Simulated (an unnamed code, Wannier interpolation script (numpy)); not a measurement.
## 2H NiS2 monolayer: spin Hall conductivity from Wannier functions

How well does 2H NiS2 monolayer turn a charge current into a spin current?

Calculated with the unnamed code; PBE, plane waves, spinors with spin–orbit coupling; Wannier interpolation.

### Step 1. The starting structure

The cell holds 3 atoms: 1 Ni and 2 S. Its edges and angles: a = 2.917 Å, b = 2.917 Å, c = 15.970 Å, α = 90.0°, β = 90.0°, γ = 120.0°. own sheet built from covalent radii, 13 A of vacuum; start for a relaxation. Vacuum lies along c.

 

### Step 2. Coarse relaxation

The built sheet is only a guess, so atoms and in-plane cell are relaxed first, cheaply: no spin–orbit coupling and a coarse mesh. The height of the cell is held.

File input.yaml:

```yaml
crystal:
  lattice:
    - [2.91746, 0.0, 0.0]
    - [-1.45873, 2.526594, 0.0]
    - [0.0, 0.0, 15.97]
  atoms:
    - { symbol: Ni, position: [0.0, 0.0, 0.5] }
    - { symbol: S, position: [0.33333333, 0.66666667, 0.59286064] }
    - { symbol: S, position: [0.33333333, 0.66666667, 0.40713936] }
kpoints:
  mp_grid: { grid: [7, 7, 1] }
scf:
  occupations: { method: fermi_dirac, width: 0.05 }
  max_iter: 100
  lower_state_search: "off"
hamiltonian:
  xc: pbe
  pseudopotentials: { kind: paw, paw: { folder: soft_1 } }
relax:
  adjacent_minimum: "off"
  f_tol: 0.05
  max_steps: 40
  cell: { fix: [c, alpha, beta] }
```

Started as:

```bash
$ dft run input.yaml --threads 4 --pin off --max-ram 10240MiB --backend cpu --events-out ev --progress --plain --runs-dir out
```

Numbers of over 12 decimals in the logs are rounded to 6 here.

What it wrote:

```text
Engine: dft, aarch64-unknown-linux-gnu
Pseudopotentials: kind: paw
Pseudopotential: Ni, paw, valence charge 18, recommended cutoff 420 eV (normal), soft_1/Ni.paw
Pseudopotential: S, paw, valence charge 6, recommended cutoff 420 eV (normal), soft_1/S.paw
Functional definition: PBE
  parameter kappa = 0.804
  parameter beta = 0.066725
  exchange = pbe_x(kappa = kappa, mu = beta*pi^2/3)
[...]
F+E_penalty+E_count = -7644.03596843 eV   max|allowed force component| = 3.353e-4 eV/Å   (the final SCF, on the basis selected at the relaxed cell)
  cell:  # Å, volume = 172.7116 Å³
    - [3.533808, 3.421422972111844e-17, 0]
    - [-1.766904, 3.060368, 0]
    - [0, 0, 15.97]
  atoms:
    - { symbol: Ni, position: [3.7007434429898756e-17, 3.2895496857430816e-17, 0.500000] }
    - { symbol: S, position: [0.333333, 0.666667, 0.566567] }
    - { symbol: S, position: [0.333333, 0.666667, 0.433433] }
[key lines of the parts left out:]
SCF converged after 8 iterations
Free energy (F): -7644.035968 eV
Fermi energy:    0.161445 eV
P = ⅓ Tr σ = -0.0137 GPa (-0.137 kbar)
```

Wall time 7.4 s (4 threads of Arm Neoverse V2, shared host); peak memory 0.4 GiB; 25 s of CPU time.

The steps of the relaxation:

| step | energy less that of the first step (eV) | largest force component (eV/Å) | pressure (GPa) | volume (Å³) |
| --- | --- | --- | --- | --- |
| 1 | 0.0000 | 0.5764 | 4.40 | 117.72 |
| 2 | -0.2302 | 0.2131 | 1.46 | 127.58 |
| 3 | -0.4083 | 0.2411 | 0.27 | 139.83 |
| 4 | -0.4778 | 0.2088 | -0.30 | 151.32 |
| 5 | -0.5047 | 0.2585 | -0.42 | 157.53 |
| 6 | -0.5060 | 0.1360 | -0.48 | 164.41 |
| 7 | -0.5154 | 0.1327 | -0.25 | 159.53 |
| 8 | -0.5175 | 0.0043 | -0.10 | 160.60 |
| 9* | -0.6213 | 0.0200 | 0.89 | 160.60 |
| 10 | -0.6580 | 0.0124 | 0.44 | 166.39 |
| 11 | -0.6716 | 0.0014 | 0.00 | 172.71 |
| 12* | -0.6728 | 0.0003 | -0.01 | 172.71 |

Relaxation steps marked * repeat the geometry before them on a plane-wave basis chosen anew for their cell, so energy and pressure can jump there.

The run keeps the 12 symmetry operations that it works with, so distortions that break them were not tested.

```
cell as run  before  after   change
      a (Å)   2.917  3.534  +21.1 %
      b (Å)   2.917  3.534  +21.1 %
```

The atoms that moved most (Å, along periodic axes as changes of fractional coordinates times the final cell, across vacuum about the mean position):

```
atom     dx     dy      dz  length
  S2  0.000  0.000  -0.420   0.420
  S3  0.000  0.000   0.420   0.420
```

The relaxed structure:

```cif
data_structure
_symmetry_space_group_name_H-M 'P 1'
_symmetry_Int_Tables_number 1
_cell_length_a 3.5338
_cell_length_b 3.5338
_cell_length_c 15.9700
_cell_angle_alpha 90.000
_cell_angle_beta 90.000
_cell_angle_gamma 120.000
_cell_volume 172.71
loop_
_atom_site_label
_atom_site_type_symbol
_atom_site_fract_x
_atom_site_fract_y
_atom_site_fract_z
_atom_site_occupancy
Ni1 Ni 0.00000 0.00000 0.50000 1
S2 S 0.33333 0.66667 0.56657 1
S3 S 0.33333 0.66667 0.43343 1
```

### Step 3. Relaxation

A finer mesh and a tighter force limit carry the relaxation on; a new start also renews the basis for the changed cell.

input.yaml, the sections that differ from step 2:

```yaml
crystal:
  lattice:
    - [3.5338084949, 0.0, 0.0]
    - [-1.7669042475, 3.0603679287, 0.0]
    - [0.0, 0.0, 15.97]
  atoms:
    - { symbol: Ni, position: [0.0, 0.0, 0.5] }
    - { symbol: S, position: [0.3333333333, 0.6666666667, 0.5665674342] }
    - { symbol: S, position: [0.3333333333, 0.6666666667, 0.4334325658] }
kpoints:
  mp_grid: { grid: [8, 8, 1] }
relax:
  adjacent_minimum: "off"
  f_tol: 0.01
  max_steps: 60
  cell: { fix: [c, alpha, beta] }
# scf, hamiltonian: as in step 2
```

What it wrote:

```text
[...]
Crystal: 3 atoms, lattice volume = 172.712 Å³
Basis set: ecut = 420 eV, 3311 PW (Γ), exchange–correlation on 48×48×216 points (8 copies of the dense FFT grid, shifted against one another)
Bands: 19, of which v1, the nominal top of the filled ones, is band 15 counted from 1 (14 counted from 0)
Symmetry: 12 space group operations
[...]
k-points: 10 of 64 (time reversal used)
[...]
P = ⅓ Tr σ = -0.0081 GPa (-0.081 kbar)
--- Relaxed structure (1 steps of the walk, 1 accepted, 1 SCFs on fresh bases) ---
[...]
cell:  # Å, volume = 172.7116 Å³
    - [3.533808, 2.8867552238554538e-11, 0.0]
    - [-1.766904, 3.060368, 0.0]
    - [0.0, 0.0, 15.97]
  atoms:
    - { symbol: Ni, position: [0, -2.878355989888597e-17, 0.5] }
    - { symbol: S, position: [0.333333, 0.666667, 0.566567] }
    - { symbol: S, position: [0.333333, 0.666667, 0.4334325658] }
[key lines of the parts left out:]
SCF converged after 6 iterations
Free energy (F): -7644.034799 eV
Fermi energy:    0.153137 eV
```

The job ended after 1.7 s (4 threads; peak memory 0.39 GiB).

Little changed from the start: no atom moved by 0.005 Å and no cell edge by 0.1 %.

The relaxations use PAW potentials, the runs below norm-conserving ones.

### Step 4. The state with spin–orbit coupling

Without spin–orbit coupling the spin Hall conductivity of a non-magnetic crystal vanishes, so the run uses two-component states. It also sets the energy scale for the windows of the Wannier step. A path through the zone is solved too, as a test for the model.

File input.yaml:

```yaml
crystal:
  lattice:
    - [3.5338084949, 0.0, 0.0]
    - [-1.7669042475, 3.0603679287, 0.0]
    - [0.0, 0.0, 15.97]
  atoms:
    - { symbol: Ni, position: [0.0, 0.0, 0.5] }
    - { symbol: S, position: [0.3333333333, 0.6666666667, 0.5665674342] }
    - { symbol: S, position: [0.3333333333, 0.6666666667, 0.4334325658] }
kpoints:
  mp_grid: { grid: [7, 7, 1] }
  band_path:
    path:
      - [0.0, 0.0, 0.0]
      - [0.5, 0.0, 0.0]
      - [0.3333333333, 0.3333333333, 0.0]
      - [0.0, 0.0, 0.0]
    npoints: 15
scf:
  occupations: { method: fermi_dirac, width: 0.05 }
  n_extra_bands: 8
  max_iter: 120
  lower_state_search: "off"
hamiltonian:
  xc: pbe
  pseudopotentials: { kind: nc_fr }
magnetization:
  noncollinear: true
  spin_orbit: true
basis:
  ecutwfc: 1070.0
output:
  write_bands: true
  eigenvalues: true
checkpoint:
  write: ck
```

What it wrote:

```text
Warning: basis.ecutwfc = 1070 eV is below the records' recommended 1333.357926 eV, and the density's cutoff is lower with it unless basis.ecutrho_ratio is high enough to keep the records' density cutoff: compare with a run at a higher cutoff
[...]
non-collinear run that drives no moment, with spin-orbit: no starting moment large enough to seed its density (crystal.atoms[].spin), no starting occupations that ask for one, no magnetisation constraint and no magnetic field, so the semilocal B_xc is pinned to zero
Crystal: 3 atoms, lattice volume = 172.712 Å³
Basis set: ecut = 1070 eV, 13765 PW (Γ)
Bands: 38, of which v1, the nominal top of the filled ones, is band 30 counted from 1 (29 counted from 0)
Symmetry: 12 space group operations + 12 with time reversal
[...]
k-points: 8 of 49 (time reversal used)
Projection manifold: j_resolved (fully-relativistic pseudo-atomic orbitals)
[...]
SCF iter   1: F=—  HF=-5167.490183 eV  |F-HF|=—  |Δ(HF+E_count)|=         —  Δρ=7.20e-2  dr2=9.90e0  dr2_m=0.00e0 (ungated)  ethr=3.10e-3  |M|=0.00e0 ∫|m|=0.00e0 μB  |m|>n=0.0e0 m-floor=0.0e0 τ_xc=0.0e0  β_m=1.00  ⟨swp⟩=15.5  Hψ=2386  notcnv=0  defer=2
[...]
spin=Noncollinear: LDOS preconditioning applied to the charge; magnetization (m_x, m_y, m_z) channels mix plain (no charge-response kernel on spin).
SCF iter   2: F=—  HF=-5165.544798 eV  |F-HF|=—  |Δ(HF+E_count)|=    1.95e0  Δρ=2.76e-2  dr2=1.71e-1  dr2_m=0.00e0 (ungated)  ethr=3.10e-3  |M|=0.00e0 ∫|m|=0.00e0 μB  |m|>n=0.0e0 m-floor=0.0e0 τ_xc=0.0e0  β_m=0.96  ⟨swp⟩=5.8  Hψ=876  notcnv=0  defer=16
[...]
SCF iter   8: F=-5165.875076 eV  HF=-5165.875076 eV  |F-HF|=2.26e-8  |Δ(HF+E_count)|=   1.25e-7  Δρ=1.34e-6  dr2=1.17e-9  dr2_m=0.00e0 (ungated)  ethr=3.33e-10  |M|=0.00e0 ∫|m|=0.00e0 μB  |m|>n=0.0e0 m-floor=0.0e0 τ_xc=0.0e0  ⟨swp⟩=12.0  Hψ=1128  notcnv=0
SCF 1 converged in 8 iterations: F = -5165.875076 eV  dr2 = 1.17e-9
NSCF: frozen V_eff on 46 k-points
SCF converged after 8 iterations
Magnetization: |M| = 0.0000 μB,  M = (+0.0000, +0.0000, +0.0000) μB
Absolute magnetization: 0.0000 μB (∫|m|)
  site 0: m = (+0.0000, +0.0000, +0.0000) μB, |m| = 0.0000 μB  (R = 0.95 Å)
  site 1: m = (+0.0000, +0.0000, +0.0000) μB, |m| = 0.0000 μB  (R = 0.88 Å)
  site 2: m = (+0.0000, +0.0000, +0.0000) μB, |m| = 0.0000 μB  (R = 0.88 Å)
Free energy (F): -5165.875076 eV
[...]
Internal energy: -5165.862666 eV  (E = F + TS)
E sigma→0 (E₀):  -5165.868871 eV
Entropy (-TS):   -0.012411 eV (-4.137 meV/atom)
Fermi energy:    0.195859 eV
[...]
--- Band table (eV; the first three rows and the last of 8) ---
  k-point 0: bands = [... 26 lower, 0.2197, 0.2197, 0.2815, 0.2815, 0.3723, 0.3723, 0.3892, 0.3892, ... 4 higher]
  k-point 1: bands = [... 26 lower, -0.3444, -0.3444, -0.1801, -0.1801, 0.4334, 0.4334, 0.7013, 0.7013, ... 4 higher]
  k-point 2: bands = [... 26 lower, -1.1707, -1.1707, -0.8606, -0.8606, 0.6323, 0.6323, 1.3340, 1.3340, ... 4 higher]
  k-point 7: bands = [... 26 lower, -1.9778, -1.9359, -1.2470, -1.0697, 0.2357, 0.2743, 2.1306, 2.1439, ... 4 higher]
```

Run time: 40 s. Hardware: 4 threads; peak memory 2 GiB; 2.6 min of CPU time.

Read from the output:

```
Fermi energy : 0.1959 eV
```

The run, held to time reversal, converged; its Fermi energy lies at 0.20 eV on this program's zero.

The cutoff lies under the one recommended for these potentials, to save time; total energies need not be converged at it.

### Step 5. Topological invariants

The run restarts from the converged density, follows the filled states over planes of the zone, and reads parities where the symmetry of the state allows it.

input.yaml, the sections that differ from step 4:

```yaml
kpoints:
  mp_grid: { grid: [7, 7, 1] }
checkpoint:
  read: ck
output:
  topological_invariants: true
# crystal, scf, hamiltonian, magnetization, basis: as in step 4
```

What it wrote:

```text
[...]
Crystal: 3 atoms, lattice volume = 172.712 Å³
Basis set: ecut = 1070 eV, 13765 PW (Γ)
Bands: 38, of which v1, the nominal top of the filled ones, is band 30 counted from 1 (29 counted from 0)
Symmetry: 12 space group operations + 12 with time reversal
[...]
k-points: 8 of 49 (time reversal used)
[...]
smallest direct gap kept (no minimum is searched for): 0.0844 eV, known to 3.4e-3 eV, at k = (0.0089, 0.0089, 0.0000) in reciprocal vectors
  plane       ν
  k3 = 0      –   in a cell that reaches it, or an image of one, bands 30 and 31 are not found separated: smallest gap kept 0.0844 eV, known to 3.4e-3 eV, at k = (0.0089, 0.0089, 0.0000) in reciprocal vectors
[key lines of the parts left out:]
Converged-ψ floor refinement (derivative, response, wavefunction or occupation consumer): ⟨swp⟩=6.6  Hψ=2415  notcnv=0
SCF converged after 3 iterations
Magnetization: |M| = 0.0000 μB,  M = (+0.0000, +0.0000, +0.0000) μB
Free energy (F): -5165.875076 eV
Fermi energy:    0.195869 eV
```

It took 35 s on 4 threads; peak memory 1.8 GiB.

Planes of the zone:

| normal | place | result |
| --- | --- | --- |
| b3 | centre | bands touch or are unresolved |

The lowest 30 bands and the next ones touch, or come too close for this mesh to tell, so no index of the whole zone is read.

### Step 6. The Wannier set

Hall sums need up to millions of k-points, far too many to solve directly. Wannier functions carry the Hamiltonian from a coarse mesh to any point. States in the frozen window are kept exactly on the mesh, and the wide outer window gives the s and p orbitals states to project on.

Trial orbitals: Ni 4s, Ni 3d, S 3s and S 3p (28 spinor functions). The windows are counted from the Fermi energy of the run before: outer to 10.4 eV above it, frozen to 1.8 eV.

Changes to input.yaml since step 5:

```diff
@@ -26,3 +26,12 @@
   read: ck
+  post_process_only: true
 output:
-  topological_invariants: true
+  wannier:
+    kmesh: [5, 5, 1]
+    projections:
+      - { species: Ni, l: s, shell: 4 }
+      - { species: Ni, l: d, shell: 3 }
+      - { species: S, l: s, shell: 3 }
+      - { species: S, l: p, shell: 3 }
+    seedname: w
+    disentanglement: { window: [-17.13, 10.56], frozen_window: [-17.13, 1.96] }
```

What it wrote:

```text
[...]
Crystal: 3 atoms, lattice volume = 172.712 Å³
Basis set: ecut = 1070 eV, 13765 PW (Γ)
Bands: 38, of which v1, the nominal top of the filled ones, is band 30 counted from 1 (29 counted from 0)
Symmetry: 12 space group operations + 12 with time reversal
[...]
k-points: 8 of 49 (time reversal used)
Projection manifold: j_resolved (fully-relativistic pseudo-atomic orbitals)
[...]
SCF 1: post-processed at a frozen density
[...]
WARN: eigensolver did not converge (k=0): 2 band(s) unlocked after 20 sweeps at ethr=1.84e-12 eV (storage-precision floor; scheduled 1.00e-12 eV) (lowest unlocked band 36, counted from 0; max residual 1.74e-3 eV among the unlocked bands, 1.74e-3 eV over every band; other slots of this pass that fall short are told together in one closing line; warning suppressed until the next SCF loop or pass starts)
WARN: eigensolver did not converge in 8 slots of this pass, the one above among them; of largest residual over every band (k=4): 4 band(s) unlocked (lowest unlocked band 34, counted from 0; max residual 1.08e-2 eV among the unlocked bands, 1.08e-2 eV over every band); of lowest unlocked band (k=1): band 34
the Wannier pass solved 8 of the 25 points of its mesh, and has the states at the others by symmetry: states obtained by the crystal's operations at points that were solved too leave a residual of 1.11e-10 eV (read by the count's bands and the next), within 1.11e-5 eV
[...]
post-processed at a frozen density (a non-self-consistent diagonalisation pass)
Frozen density: held to its close (this run's Kohn–Sham map moves it by 1.070 times the closing residual that it is held to, a close tighter than 2.5e-8 e/Å³ being held as that figure; up to 4 times is held)
Magnetization: |M| = 0.0000 μB,  M = (+0.0000, +0.0000, +0.0000) μB
Absolute magnetization: 0.0000 μB (∫|m|)
  site 0: m = (+0.0000, +0.0000, +0.0000) μB, |m| = 0.0000 μB  (R = 0.95 Å)
  site 1: m = (+0.0000, +0.0000, +0.0000) μB, |m| = 0.0000 μB  (R = 0.88 Å)
  site 2: m = (+0.0000, +0.0000, +0.0000) μB, |m| = 0.0000 μB  (R = 0.88 Å)
Free energy (F): -5165.875076 eV
[...]
Internal energy: -5165.862666 eV  (E = F + TS)
E sigma→0 (E₀):  -5165.868871 eV
Entropy (-TS):   -0.012411 eV (-4.137 meV/atom)
Fermi energy:    0.195859 eV
[...]
--- Band table (eV; the first three rows and the last of 8) ---
  k-point 0: bands = [... 26 lower, 0.2197, 0.2197, 0.2815, 0.2815, 0.3723, 0.3723, 0.3892, 0.3892, ... 4 higher]
  k-point 1: bands = [... 26 lower, -0.3444, -0.3444, -0.1801, -0.1801, 0.4334, 0.4334, 0.7013, 0.7013, ... 4 higher]
  k-point 2: bands = [... 26 lower, -1.1707, -1.1707, -0.8606, -0.8606, 0.6323, 0.6323, 1.3340, 1.3340, ... 4 higher]
  k-point 7: bands = [... 26 lower, -1.9778, -1.9359, -1.2470, -1.0697, 0.2357, 0.2743, 2.1306, 2.1439, ... 4 higher]
```

The job ended after 43 s (4 threads; peak memory 1.8 GiB).

The run warns that some states missed the solver's threshold; the test on the path below shows whether that reached the model.

The run wrote the overlaps, projections and energies for the next step.

(Continued in part 2 of 2.)

[Logs and program files are shortened in this print: banners, set-up blocks, solver, clock and traceback lines can be left out without a mark of their own.]

[Logs are printed without paths, hosts, clocks, repeated set-up lines and the standing remarks that a program may print on its own settings, such as how far it seeks lower states.]

[Hosts, paths, dates, database ids (printed as entryN), source tags and the programs' standing remarks are cut or masked in the printed files.]

[Where a cell is said to come from a database of computed structures, the database is the Materials Project.]

[Lattice constants of own cells that a recipe calls measured were typed without a cited source.]
